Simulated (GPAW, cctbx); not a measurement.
## Bonding in Mn3GaC as X-rays see it

Question: by how much does bonding change the X-ray structure factors of Mn3GaC, how firmly does DFT give the change, and what does a routine refinement make of it?

The structure was built from the perovskite structure type, with a starting volume within about 10 % of a database entry's, and then relaxed; it need not be the stable form. All numbers below are calculated.

**1. Find the equilibrium geometry**

The density hangs on the geometry, so cell and atoms are relaxed first, with the symmetry held. The cutoff is set higher than for the density because stress converges slowly with plane waves.

Settings: GPAW 26.7.0, PBE, 670 eV, 5×5×5 k-points, Fermi–Dirac width 0.1 eV, spin-polarised, BFGS to 0.03 eV/Å.

```text
cell
1.0
     3.876779002    0.000000000    0.000000000
     0.000000000    3.876779002    0.000000000
     0.000000000    0.000000000    3.876779002
Ga C Mn
1 1 3
Direct
0.000000000 0.000000000 0.000000000
0.500000000 0.500000000 0.500000000
0.000000000 0.500000000 0.500000000
0.500000000 0.000000000 0.500000000
0.500000000 0.500000000 0.000000000
```

```console
$ OMP_NUM_THREADS=1 mpirun -n 4 gpaw python run.py > gpaw.log
```

```text
BFGS:    0      -41.715471        0.519239
BFGS:    1      -41.726547        0.481603
BFGS:    2      -41.768313        0.239225
BFGS:    3      -41.778140        0.035880
BFGS:    4      -41.778309        0.000374
cell  3.8191 3.8191 3.8191  90.00 90.00 90.00
volume 55.704 A^3, largest force 0.000 eV/A, largest stress 0.01 GPa
```

After 4 steps the volume has changed by -4.4 % and the energy by -0.063 eV; the largest stress left is 0.01 GPa. It took 69 s on 4 cores of Arm Neoverse V1 (shared host), peak memory 0.9 GiB.

Relaxed structure: Pm-3m (no. 221), a = 3.8191 Å, b = 3.8191 Å, c = 3.8191 Å, α = 90.00°, β = 90.00°, γ = 90.00°.

```csv
atom,mult.,x,y,z
Ga1,1,0,0,0
Mn1,3,0,1/2,1/2
C1,1,1/2,1/2,1/2
```

**2. The all-electron density**

X-rays see the whole electron density, so the PAW density is rebuilt with its core regions. Subtracting spherical free atoms from the same code cancels the cores and leaves the deformation density Δρ, the part due to bonding.

Settings: PBE, 550 eV, 6×6×6 k-points, Fermi–Dirac width 0.1 eV, spin-polarised; primitive cell of 5 atoms.

```console
$ OMP_NUM_THREADS=1 mpirun -n 4 gpaw python run.py > gpaw.log
```

```text
|iter:   1|       0s |  -42.476365 | +0.45 |       | +12.0250|
|iter:   2|       2s |  -41.848614 | -1.67 | -0.94 | +11.8550|
|iter:   3|       4s |  -41.814395 | -1.11 | -0.97 |  +9.2447|
...
|iter:  12|      18s |  -41.716300c| -5.96 | -3.45 |  +4.1264|
|iter:  13|      20s |  -41.716358c| -6.04 | -3.82 |  +4.1143|
|iter:  14|      21s |  -41.716341c| -7.60c| -4.43c|  +4.1162|
```

```text
grid (42, 42, 42)  electrons 112.000  moved by bonding 0.677 e
deformation density beyond 0.5 A of the nuclei: max 0.153, min -0.082 e/A^3
atom        x       y       z   Voronoi charge  moment
Ga1    0.0000  0.0000  0.0000      0.255      -0.08
Mn2    0.0000  0.5000  0.5000      0.049       1.40
Mn3    0.5000  0.0000  0.5000      0.049       1.40
Mn4    0.5000  0.5000  0.0000      0.049       1.40
C 5    0.5000  0.5000  0.5000     -0.403      -0.07
mean inner potential of superposed free atoms 26.767 V
total magnetic moment 4.116 muB
```

Deformation density in a plane through the shortest contact of the Mn atom at the origin, in 0.01 e/Å³ (clipped at ±99); x from -1.6 to 3.5 Å, y from 2.4 down to -2.4 Å:

```text
  0   0  -4  -8   .   .  -7  -6  -1   0   0   0   0  -3  -8   .
  0   0  -1  -4  -7  -8  -6  -2   0   1   0   0   1   0  -4  -7
  1   1   1   0  -1  -1  -1   1   1   1   1   1   1   1   0  -1
  2   1   1   0   0   0   0   1   1   2   3   2   1   1   0   0
  6   4   1  -3  -3  -1  -4   0   3   6   7   7   5   2  -2  -3
  6   8   3  -3  -7   .  -5   0   7   7   .   6   8   5  -2  -8
  .  11   7   7   .   .   .   5  11   .   .   .  10   9   6   .
  6   8   3  -3  -7   .  -5   0   7   7   .   6   8   5  -2  -8
  6   4   1  -3  -3  -1  -4   0   3   6   7   7   5   2  -2  -3
  2   1   1   0   0   0   0   1   1   2   3   2   1   1   0   0
  1   1   1   0  -1  -1  -1   1   1   1   1   1   1   1   0  -1
  0   0  -1  -4  -7  -8  -6  -2   0   1   0   0   1   0  -4  -7
  0   0  -4  -8   .   .  -7  -6  -1   0   0   0   0  -3  -8   .
```

Atoms in or within 0.15 Å of the plane: Mn (0.0, 0.0), C (1.9, 0.0) Å. Dots mark points within about 0.45 Å of a nucleus; large values next to them are atomic features.

C gains most (-0.40 e) and Ga loses most (+0.26 e); C is the most electronegative element, but the order of the others doesn't follow electronegativity. Such charges fall far short of formal ones, since overlapping free atoms already put density on their neighbours. Along the shortest contact from the Mn atom at the map's origin, Mn–C at 1.91 Å, Δρ is +0.08 e/Å³ at the midpoint and highest, +0.12, 1.18 Å from Mn (points within 0.5 Å of a nucleus left out): little sits at the middle, as in a polar contact, whose build-up shifts to the more electronegative atom. At the midpoints of other shortest contacts it is 0.00 (Ga–Mn, 2.70 Å), +0.02 (Mn–Mn, 2.70 Å) and +0.01 (Ga–C, 3.31 Å) e/Å³. Point values carry grid noise of about 0.01 e/Å³. The cell's moment is 4.12 μB; the largest inside an atomic sphere is 1.40 μB. The run needed 14 iterations, 30 s.

**3. Structure factors**

The Fourier components of Δρ, added to those of the free atoms, give the static X-ray structure factors; the Mott–Bethe relation turns them into the Fourier components V of the potential that fast electrons feel.

```text
static structure factors of the conventional cell: F in electrons, V (Mott-Bethe) in volts
   h  k  l      d  |F| table  |F| free   |F| DFT   change   |V| free  |V| DFT  change %
   0  1  0  3.8191     1.424     1.454     1.024   -0.429     1.745    1.229    -29.5
   0  1  1  2.7005     9.707     9.769     9.891    0.122     1.339    1.266     -5.5
   1  1  1  2.2050    75.151    74.794    74.455   -0.339    10.084   10.219      1.3
   0  2  0  1.9095    76.578    76.218    76.153   -0.065    10.736   10.755      0.2
   0  2  1  1.7080     3.163     3.119     3.087   -0.032     0.749    0.741     -1.0
   1  2  1  1.5591     7.970     7.926     7.989    0.063     0.815    0.802     -1.6
   0  2  2  1.3503    62.655    62.507    62.477   -0.030     7.425    7.429      0.1
   1  2  2  1.2730     3.300     3.233     3.299    0.066     0.431    0.440      2.0
   0  3  0  1.2730     3.300     3.233     3.333    0.100     0.431    0.445      3.1
   0  3  1  1.2077     7.048     6.999     6.988   -0.012     0.600    0.602      0.2
   1  3  1  1.1515    52.052    51.992    52.033    0.041     5.238    5.234     -0.1
   2  2  2  1.1025    53.823    53.802    53.739   -0.063     5.821    5.827      0.1
   0  3  2  1.0592     3.031     2.968     3.084    0.116     0.274    0.285      3.9
   1  3  2  1.0207     6.345     6.291     6.320    0.028     0.489    0.487     -0.5
```

The largest X-ray change is -0.43 e on 010, 29.5 % of |F|. For electrons V goes as (Z − F)/g², and among components above 0.1 V the largest relative change is this: |V| of 010 moves by -29.5 % (1.75 to 1.23 V) against -29.5 % in |F|. The tabulated Hartree–Fock atoms differ from the free DFT atoms by up to 0.36 e, so the choice of reference atom matters too.

**4. Which functional?**

The same geometry is run with other functionals, to see whether the bonding signal is larger than the spread between approximations. Free atoms are LDA for LDA and PBE otherwise; meta-GGAs and hybrids keep PBE cores. Any other changed setting is in the row's label.

```csv
run,ΔF 010 (e),ΔF 111 (e),ΔF 011 (e),q(C) (e),moved (e),time
PBE,-0.429,-0.339,+0.122,-0.403,0.677,30 s
LDA,-0.432,-0.322,+0.130,-0.398,0.654,25 s
r2SCAN,-0.424,-0.283,+0.178,-0.441,0.726,60 s
```

At the base's settings ΔF(010) spans -0.432 to -0.424 e, a spread of 2 % of the PBE value; over the three listed reflections the spread is at most 46 %, so the sign holds and the size hangs on the functional. The magnetic state differs between the runs (cell moments PBE 4.12, LDA 3.90, r2SCAN 8.25 μB), and that enters the spread. Times are from shared hosts.

**5. What a spherical-atom refinement makes of it**

Routine crystallography fits spherical atoms. To see the bias, intensities are simulated from tabulated atoms plus the DFT change ΔF, so that bonding alone can misfit (2552 reflections of the full sphere, merged to the counts below, to 0.45 Å, 1.5 % proportional noise plus counting noise, assumed isotropic U as listed, Δρ smeared by the mean U) and refined with cctbx over different ranges.

```csv
range,data,R1,GooF,U Ga1 (true 0.0085),U Mn1 (true 0.0092),U C1 (true 0.0135),largest shift (Å),"Δρ max, min (e/Å³)"
all data,93,0.0053,1.50,0.0085,0.0092,0.0137,0.0000,"0.24, -0.17"
"low resolution, d > 0.84",21,0.0049,2.56,0.0085,0.0093,0.0142,0.0000,"0.18, -0.06"
"high order, d < 0.75",67,0.0050,0.99,0.0084,0.0091,0.0136,0.0000,"0.13, -0.13"
"occupancies free, d > 0.7",32,0.0045,1.82,0.0086,0.0094,0.0154,0.0000,"0.15, -0.07"
```

With all data GooF is 1.50, so the misfit of spherical atoms stands above the noise; the top residual peak lies 0.44 Å from C and 1.47 Å from Mn. No U is off by more than 3 s.u. at low resolution. Symmetry fixes every coordinate, so the shifts are zero by construction. With Ga1 held at 1 and the scale free, the other occupancies refine to Mn1 1.001(0.002) and C1 1.042(0.014), on sites that are all full: they absorb part of the misfit, and only ratios to the fixed site mean anything.

**6. Answer**

Bonding moves 0.68 e in the primitive cell of Mn3GaC and changes the structure factors of the conventional cell in the table above by at most 0.43 e (010, 29.5 %), and among reflections above 2 % of the strongest by up to 3.9 % (032). The shortest bond, Mn–C, has Δρ = +0.08 e/Å³ at its midpoint, low for a shared bond; with the charge transfer this is a polar contact. At the base's settings ΔF(010) spans -0.432 to -0.424 e, a spread of 2 % of the PBE value; over the three listed reflections the spread is at most 46 %, so the sign holds and the size hangs on the functional. With all data GooF is 1.50, so the misfit of spherical atoms stands above the noise. Limits: static density, frozen cores, no spin–orbit coupling; a ferromagnetic start is the only order tried, and the real ground state may be antiferromagnetic or insulating.

[Outputs are excerpts: Python notices, other lines and further rows are left out; steps that failed or that the build refused (PBEsol, TPSS) are not shown.]

[Logs are printed without paths, hosts, clocks, repeated set-up lines and the standing remarks that a program may print on its own settings, such as how far it seeks lower states.]
